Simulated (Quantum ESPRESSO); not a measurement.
# The valence band of AuCu3 as photoemission sees it

Aim: the valence spectrum of AuCu3 from He I to hard X-rays, and which orbitals make each feature. Spin–orbit coupling is left out of the bands throughout.

Calculated with Quantum ESPRESSO 7.5; DFT, LDA, plane waves, ultrasoft GBRV pseudopotentials, scalar-relativistic, in the first sound run; inputs show where later runs differ.

## (1) The structure

The structure is cubic, space group Pm-3m (No. 221). The conventional cell has a = 3.740 Å, b = 3.740 Å, c = 3.740 Å, α = 90.00°, β = 90.00°, γ = 90.00°. Au has 12 Cu at 2.64 Å nearest. Nearest to Cu lie 8 Cu at 2.64 Å and 4 Au at 2.64 Å. Farther neighbours are not listed.

## (2) The base run: self-consistent run

First the self-consistent run; potential, DOS and bands follow from it in later steps.

The input, scf.in:

```
&control
  calculation = 'scf'
  prefix = 'pes'
  outdir = './tmp'
  pseudo_dir = './pp'
  tprnfor = .true.
  tstress = .true.
/
&system
  ibrav = 0
  nat = 4
  ntyp = 2
  ecutwfc = 40.0
  ecutrho = 200.0
  occupations = 'smearing'
  nbnd = 46
  smearing = 'fd'
  degauss = 0.00367
/
&electrons
  conv_thr = 2.4e-08
  mixing_beta = 0.5
  electron_maxstep = 120
/
ATOMIC_SPECIES
Au 196.9666 au_lda_v1.uspp.F.UPF
Cu 63.5460 cu_lda_v1.2.uspp.F.UPF
CELL_PARAMETERS angstrom
 3.740000000 0.000000000 0.000000000
 0.000000000 3.740000000 0.000000000
 0.000000000 0.000000000 3.740000000
ATOMIC_POSITIONS crystal
Au 0.000000000 0.000000000 0.000000000
Cu 0.500000000 0.500000000 0.000000000
Cu 0.500000000 0.000000000 0.500000000
Cu 0.000000000 0.500000000 0.500000000
K_POINTS automatic
10 10 10 0 0 0
```

The run is started by

```bash
$ OMP_NUM_THREADS=1 mpirun -n 4 pw.x -nk 4 -in scf.in > scf.out
```

The log of the run:

```text
Program PWSCF v.7.5 starts

     This program is part of the open-source Quantum ESPRESSO suite
     for quantum simulation of materials; please cite
         "P. Giannozzi et al., J. Phys.:Condens. Matter 21 395502 (2009);
         "P. Giannozzi et al., J. Phys.:Condens. Matter 29 465901 (2017);
         "P. Giannozzi et al., J. Chem. Phys. 152 154105 (2020);
          URL
     in publications or presentations arising from this work. More details at

     Parallel version (MPI & OpenMP), running on       4 processor cores
     Number of MPI processes:                 4
     Threads/MPI process:                     1

     MPI processes distributed on     1 nodes
     119590 MiB available memory on the printing compute node when the environment starts

     Current dimensions of program PWSCF are:
     Max number of different atomic species (ntypx) = 10
     Max number of k-points (npk) =  40000
     Max angular momentum in pseudopotentials (lmaxx) =  4
     Message from routine setup:
     using ibrav=0 with symmetry is DISCOURAGED, use correct ibrav instead

     K-points division:     npool     =       4
     Subspace diagonalization in iterative solution of the eigenvalue problem:
     a serial algorithm will be used

     G-vector sticks info
     --------------------
     sticks:   dense  smooth     PW     G-vecs:    dense   smooth      PW
     Sum         793     641    193                16879    12053    2103

     Using Slab Decomposition

     bravais-lattice index     =            0
     lattice parameter (alat)  =       7.0676  a.u.
     unit-cell volume          =     353.0298 (a.u.)^3
     number of atoms/cell      =            4
     number of atomic types    =            2
     number of electrons       =        68.00
     number of Kohn-Sham states=           46
     kinetic-energy cutoff     =      40.0000  Ry
     charge density cutoff     =     200.0000  Ry
     scf convergence threshold =      2.4E-08
     mixing beta               =       0.5000
     number of iterations used =            8  plain     mixing
     Exchange-correlation= SLA  PZ   NOGX NOGC
                           (   1   1   0   0   0   0   0)

     celldm(1)=   7.067576  celldm(2)=   0.000000  celldm(3)=   0.000000
     celldm(4)=   0.000000  celldm(5)=   0.000000  celldm(6)=   0.000000

     crystal axes: (cart. coord. in units of alat)
               a(1) = (   1.000000   0.000000   0.000000 )
               a(2) = (   0.000000   1.000000   0.000000 )
               a(3) = (   0.000000   0.000000   1.000000 )

     reciprocal axes: (cart. coord. in units 2 pi/alat)
               b(1) = (  1.000000  0.000000  0.000000 )
               b(2) = (  0.000000  1.000000  0.000000 )
               b(3) = (  0.000000  0.000000  1.000000 )

     PseudoPot. # 1 for Au read from file:
     ./pp/au_lda_v1.uspp.F.UPF
     Pseudo is Ultrasoft + core correction, Zval = 11.0
     Generated by new atomic code, or converted to UPF format
     Using radial grid of  985 points,  7 beta functions with:
                l(1) =   0
                l(2) =   0
                l(3) =   1
                l(4) =   1
                l(5) =   2
                l(6) =   2
                l(7) =   3
     Q(r) pseudized with  6 coefficients,  rinner =    1.900   1.900   1.900
                                                       1.900   1.900   1.900
                                                       1.900

     PseudoPot. # 2 for Cu read from file:
     ./pp/cu_lda_v1.2.uspp.F.UPF
     Pseudo is Ultrasoft + core correction, Zval = 19.0
     Generated by new atomic code, or converted to UPF format
     Using radial grid of  867 points,  6 beta functions with:
                l(1) =   0
                l(2) =   0
                l(3) =   1
                l(4) =   1
                l(5) =   2
                l(6) =   2
     Q(r) pseudized with  8 coefficients,  rinner =    1.150   1.150   1.150
                                                       1.150   1.150

     atomic species   valence    mass     pseudopotential
     Au               11.00   196.96660     Au( 1.00)
     Cu               19.00    63.54600     Cu( 1.00)

     48 Sym. Ops., with inversion, found

   Cartesian axes

     site n.     atom                  positions (alat units)
         1        Au     tau(   1) = (   0.0000000   0.0000000   0.0000000  )
         2        Cu     tau(   2) = (   0.5000000   0.5000000   0.0000000  )
         3        Cu     tau(   3) = (   0.5000000   0.0000000   0.5000000  )
         4        Cu     tau(   4) = (   0.0000000   0.5000000   0.5000000  )

     number of k points=    56  Fermi-Dirac smearing, width (Ry)=  0.0037
                       cart. coord. in units 2pi/alat
        k(    1) = (   0.0000000   0.0000000   0.0000000), wk =   0.0020000
        k(    2) = (   0.0000000   0.0000000   0.1000000), wk =   0.0120000
        k(    3) = (   0.0000000   0.0000000   0.2000000), wk =   0.0120000
        k(    4) = (   0.0000000   0.0000000   0.3000000), wk =   0.0120000
        k(    5) = (   0.0000000   0.0000000   0.4000000), wk =   0.0120000
        k(    6) = (   0.0000000   0.0000000  -0.5000000), wk =   0.0060000
        k(    7) = (   0.0000000   0.1000000   0.1000000), wk =   0.0240000
        k(    8) = (   0.0000000   0.1000000   0.2000000), wk =   0.0480000
        k(    9) = (   0.0000000   0.1000000   0.3000000), wk =   0.0480000
        k(   10) = (   0.0000000   0.1000000   0.4000000), wk =   0.0480000
        k(   11) = (   0.0000000   0.1000000  -0.5000000), wk =   0.0240000
        k(   12) = (   0.0000000   0.2000000   0.2000000), wk =   0.0240000
        k(   13) = (   0.0000000   0.2000000   0.3000000), wk =   0.0480000
        k(   14) = (   0.0000000   0.2000000   0.4000000), wk =   0.0480000
        k(   15) = (   0.0000000   0.2000000  -0.5000000), wk =   0.0240000
        k(   16) = (   0.0000000   0.3000000   0.3000000), wk =   0.0240000
[...]
k(   49) = (   0.3000000   0.3000000  -0.5000000), wk =   0.0240000
        k(   50) = (   0.3000000   0.4000000   0.4000000), wk =   0.0480000
        k(   51) = (   0.3000000   0.4000000  -0.5000000), wk =   0.0480000
        k(   52) = (   0.3000000  -0.5000000  -0.5000000), wk =   0.0120000
        k(   53) = (   0.4000000   0.4000000   0.4000000), wk =   0.0160000
        k(   54) = (   0.4000000   0.4000000  -0.5000000), wk =   0.0240000
        k(   55) = (   0.4000000  -0.5000000  -0.5000000), wk =   0.0120000
        k(   56) = (  -0.5000000  -0.5000000  -0.5000000), wk =   0.0020000

[...]
13.9632  13.9689  13.9689  13.9981  14.0226  14.1565  14.1684  14.1684
    14.3042  16.1903  17.2592  17.2592  22.0253  23.1378  23.8095  26.4356
    26.5373  26.5373  27.8964  28.3159  28.3159  33.5864

          k = 0.0000 0.0000 0.2000 (  1486 PWs)   bands (ev):

   -95.8845 -95.8772 -95.8764 -53.7484 -53.7484 -53.7465 -53.7250 -53.7250
   -53.7244 -53.7039 -53.7011 -53.7011   6.3935   9.4052   9.4363  10.1539
    10.1770  10.1770  11.1714  12.3989  12.6120  12.6120  13.2307  13.4571
    13.4620  13.4620  13.8392  13.8471  13.9686  13.9934  13.9934  14.1566
    14.3036  14.8480  18.1388  18.1388  22.3146  22.9994  25.5095  25.8695
    25.8695  26.0380  26.7082  28.4219  28.4219  33.2092

          k = 0.0000 0.0000 0.3000 (  1506 PWs)   bands (ev):

   -95.8837 -95.8780 -95.8764 -53.7457 -53.7457 -53.7414 -53.7259 -53.7259
[...]
25.2336  25.6706  28.0721  29.2158  29.2158  32.8695

          k = 0.0000 0.0000 0.4000 (  1502 PWs)   bands (ev):

[...]
24.2206  25.4420  30.4107  30.4107  30.5498  32.6478

          k = 0.0000 0.0000-0.5000 (  1510 PWs)   bands (ev):

[...]
23.4960  25.3671  31.8017  31.9171  31.9172  32.1665

          k = 0.0000 0.1000 0.1000 (  1490 PWs)   bands (ev):

[...]
26.5633  26.6892  27.5748  27.9689  28.5269  33.9288

          k = 0.0000 0.1000 0.2000 (  1492 PWs)   bands (ev):

[...]
26.0411  26.3352  27.5753  27.8889  28.3655  33.4668

          k = 0.0000 0.1000 0.3000 (  1500 PWs)   bands (ev):

[...]
25.6588  26.8829  28.2307  28.6121  28.7456  32.8526

          k = 0.0000 0.1000 0.4000 (  1507 PWs)   bands (ev):

[...]
25.1542  26.3243  29.6568  29.7349  30.6231  32.0660

          k = 0.0000 0.1000-0.5000 (  1494 PWs)   bands (ev):

[...]
24.8810  26.0570  30.5350  30.8849  31.0045  31.2880

          k = 0.0000 0.2000 0.2000 (  1508 PWs)   bands (ev):

[...]
26.4200  26.4612  26.8346  27.4341  29.2830  32.9768

          k = 0.0000 0.2000 0.3000 (  1515 PWs)   bands (ev):

[...]
26.3786  27.2875  27.3804  28.4255  29.4282  31.9724

          k = 0.0000 0.2000 0.4000 (  1522 PWs)   bands (ev):

[...]
26.7083  28.0105  28.3275  28.8310  30.6253  30.8835

          k = 0.0000 0.2000-0.5000 (  1506 PWs)   bands (ev):

[...]
27.0239  27.8081  29.0409  29.4719  29.8299  30.1263

          k = 0.0000 0.3000 0.3000 (  1516 PWs)   bands (ev):

[...]
26.2558  26.4715  28.3680  28.9863  30.5229  31.0042

          k = 0.0000 0.3000 0.4000 (  1517 PWs)   bands (ev):

[...]
k = 0.0000 0.3000-0.5000 (  1518 PWs)   bands (ev):

[...]
k = 0.0000 0.4000 0.4000 (  1516 PWs)   bands (ev):

[...]
k = 0.0000 0.4000-0.5000 (  1520 PWs)   bands (ev):

[...]
k = 0.0000-0.5000-0.5000 (  1516 PWs)   bands (ev):

[...]
k = 0.1000 0.1000 0.1000 (  1488 PWs)   bands (ev):

[...]
k = 0.1000 0.1000-0.5000 (  1492 PWs)   bands (ev):

[...]
k = 0.1000 0.2000-0.5000 (  1506 PWs)   bands (ev):

[...]
k = 0.1000 0.3000-0.5000 (  1508 PWs)   bands (ev):

[...]
k = 0.1000 0.4000-0.5000 (  1514 PWs)   bands (ev):

[...]
k = 0.1000-0.5000-0.5000 (  1520 PWs)   bands (ev):

[...]
k = 0.2000 0.2000 0.4000 (  1511 PWs)   bands (ev):

[...]
k = 0.2000 0.2000-0.5000 (  1508 PWs)   bands (ev):

[...]
k = 0.2000 0.3000 0.3000 (  1505 PWs)   bands (ev):

[...]
k = 0.2000 0.3000 0.4000 (  1509 PWs)   bands (ev):

[...]
k = 0.2000 0.3000-0.5000 (  1514 PWs)   bands (ev):

[...]
k = 0.2000 0.4000 0.4000 (  1504 PWs)   bands (ev):

[...]
k = 0.2000 0.4000-0.5000 (  1514 PWs)   bands (ev):

[...]
k = 0.2000-0.5000-0.5000 (  1516 PWs)   bands (ev):

[...]
k = 0.3000 0.3000 0.3000 (  1493 PWs)   bands (ev):

[...]
k = 0.3000 0.3000 0.4000 (  1511 PWs)   bands (ev):

[...]
k = 0.3000 0.3000-0.5000 (  1514 PWs)   bands (ev):

[...]
k = 0.3000 0.4000 0.4000 (  1503 PWs)   bands (ev):

[...]
k = 0.3000 0.4000-0.5000 (  1510 PWs)   bands (ev):

[...]
k = 0.3000-0.5000-0.5000 (  1512 PWs)   bands (ev):

[...]
31.5184  31.5184  31.8066  33.4826  34.1647  34.1647

          k = 0.4000 0.4000 0.4000 (  1511 PWs)   bands (ev):

[...]
32.2574  32.2575  32.7177  33.5043  34.2230  34.2231

          k = 0.4000 0.4000-0.5000 (  1520 PWs)   bands (ev):

[...]
32.7283  32.8084  33.1037  34.0178  34.2070  34.2400

          k = 0.4000-0.5000-0.5000 (  1512 PWs)   bands (ev):

[...]
11.1353  11.2594  12.4341  12.4632  12.4632  12.7250  12.7250  12.7629
    13.6000  13.6490  13.6547  13.6547  13.9918  13.9969  14.0268  14.0268
    14.7987  14.7987  14.9038  14.9880  18.6390  20.0103  20.1075  20.1075
    33.2870  33.2871  34.0135  34.1421  34.1424  34.3854

          k =-0.5000-0.5000-0.5000 (  1472 PWs)   bands (ev):

   -95.8794 -95.8794 -95.8794 -53.7617 -53.7491 -53.7491 -53.7491 -53.7066
   -53.7066 -53.7066 -53.6984 -53.6984   9.1603   9.1603   9.1603  10.2704
    11.2261  11.2261  12.4526  12.4526  12.4526  12.7351  12.7351  12.7351
    14.0231  14.0231  14.0231  14.0483  14.0483  14.0865  14.0865  14.0865
    14.5641  14.5815  14.5815  14.5815  18.1762  19.7916  19.7916  19.7916
    34.0564  34.0564  34.2434  34.2434  34.2434  34.7446

     the Fermi energy is    15.6603 ev

!    total energy              =   -1325.56858640 Ry
     estimated scf accuracy    <          8.6E-10 Ry
     smearing contrib. (-TS)   =      -0.00090008 Ry
     internal energy E=F+TS    =   -1325.56768632 Ry

     The total energy is F=E-TS. E is the sum of the following terms:
     one-electron contribution =    -861.77183500 Ry
     hartree contribution      =     478.27534927 Ry
     xc contribution           =    -176.83994900 Ry
     ewald contribution        =    -765.23125158 Ry

     convergence has been achieved in  12 iterations

     Forces acting on atoms (cartesian axes, Ry/au):

     atom    1 type  1   force =     0.00000000    0.00000000    0.00000000
     atom    2 type  2   force =     0.00000000    0.00000000    0.00000000
     atom    3 type  2   force =     0.00000000    0.00000000    0.00000000
     atom    4 type  2   force =     0.00000000    0.00000000    0.00000000

     Total force =     0.000000     Total SCF correction =     0.000000

     Computing stress (Cartesian axis) and pressure

          total   stress  (Ry/bohr**3)                   (kbar)     P=      -93.19
  -0.00063349   0.00000000   0.00000000          -93.19        0.00        0.00
   0.00000000  -0.00063349   0.00000000            0.00      -93.19        0.00
   0.00000000   0.00000000  -0.00063349            0.00        0.00      -93.19

     XML data file, charge density, pseudopotentials, collected wavefunctions

     Called by init_run:

     Called by electrons:

     Called by c_bands:

     Called by *egterg:

     Called by h_psi:
                                        0.00s GPU  (     693 calls)

     General routines

     Parallel routines

=------------------------------------------------------------------------------=
   JOB DONE.
=------------------------------------------------------------------------------=
```

Elapsed: 17 s, on 4 MPI ranks of Intel Xeon at 2.60GHz (Ice Lake), shared host.

This step gave:

| Quantity | Value |
| --- | --- |
| free energy | -18035.2794 eV |
| Fermi energy | 15.66 eV |
| pressure | -9.319 GPa |

The run ends at a pressure of -9.32 GPa.

(Continued in part 2 of 11.)

[Logs are printed without paths, hosts, clocks, repeated set-up lines and the standing remarks that a program may print on its own settings, such as how far it seeks lower states.]

[Hosts, paths, dates, database ids (printed as entryN), source tags and the programs' standing remarks are cut or masked in the printed files.]

[Maps of the electrostatic potential energy from the unnamed code leave out the sawtooth potential of an applied field or a dipole correction, so their vacuum need not be flat; work functions include it.]

[Peak lists hold at most the 14 tallest peaks of each spectrum; further lines can be left out.]
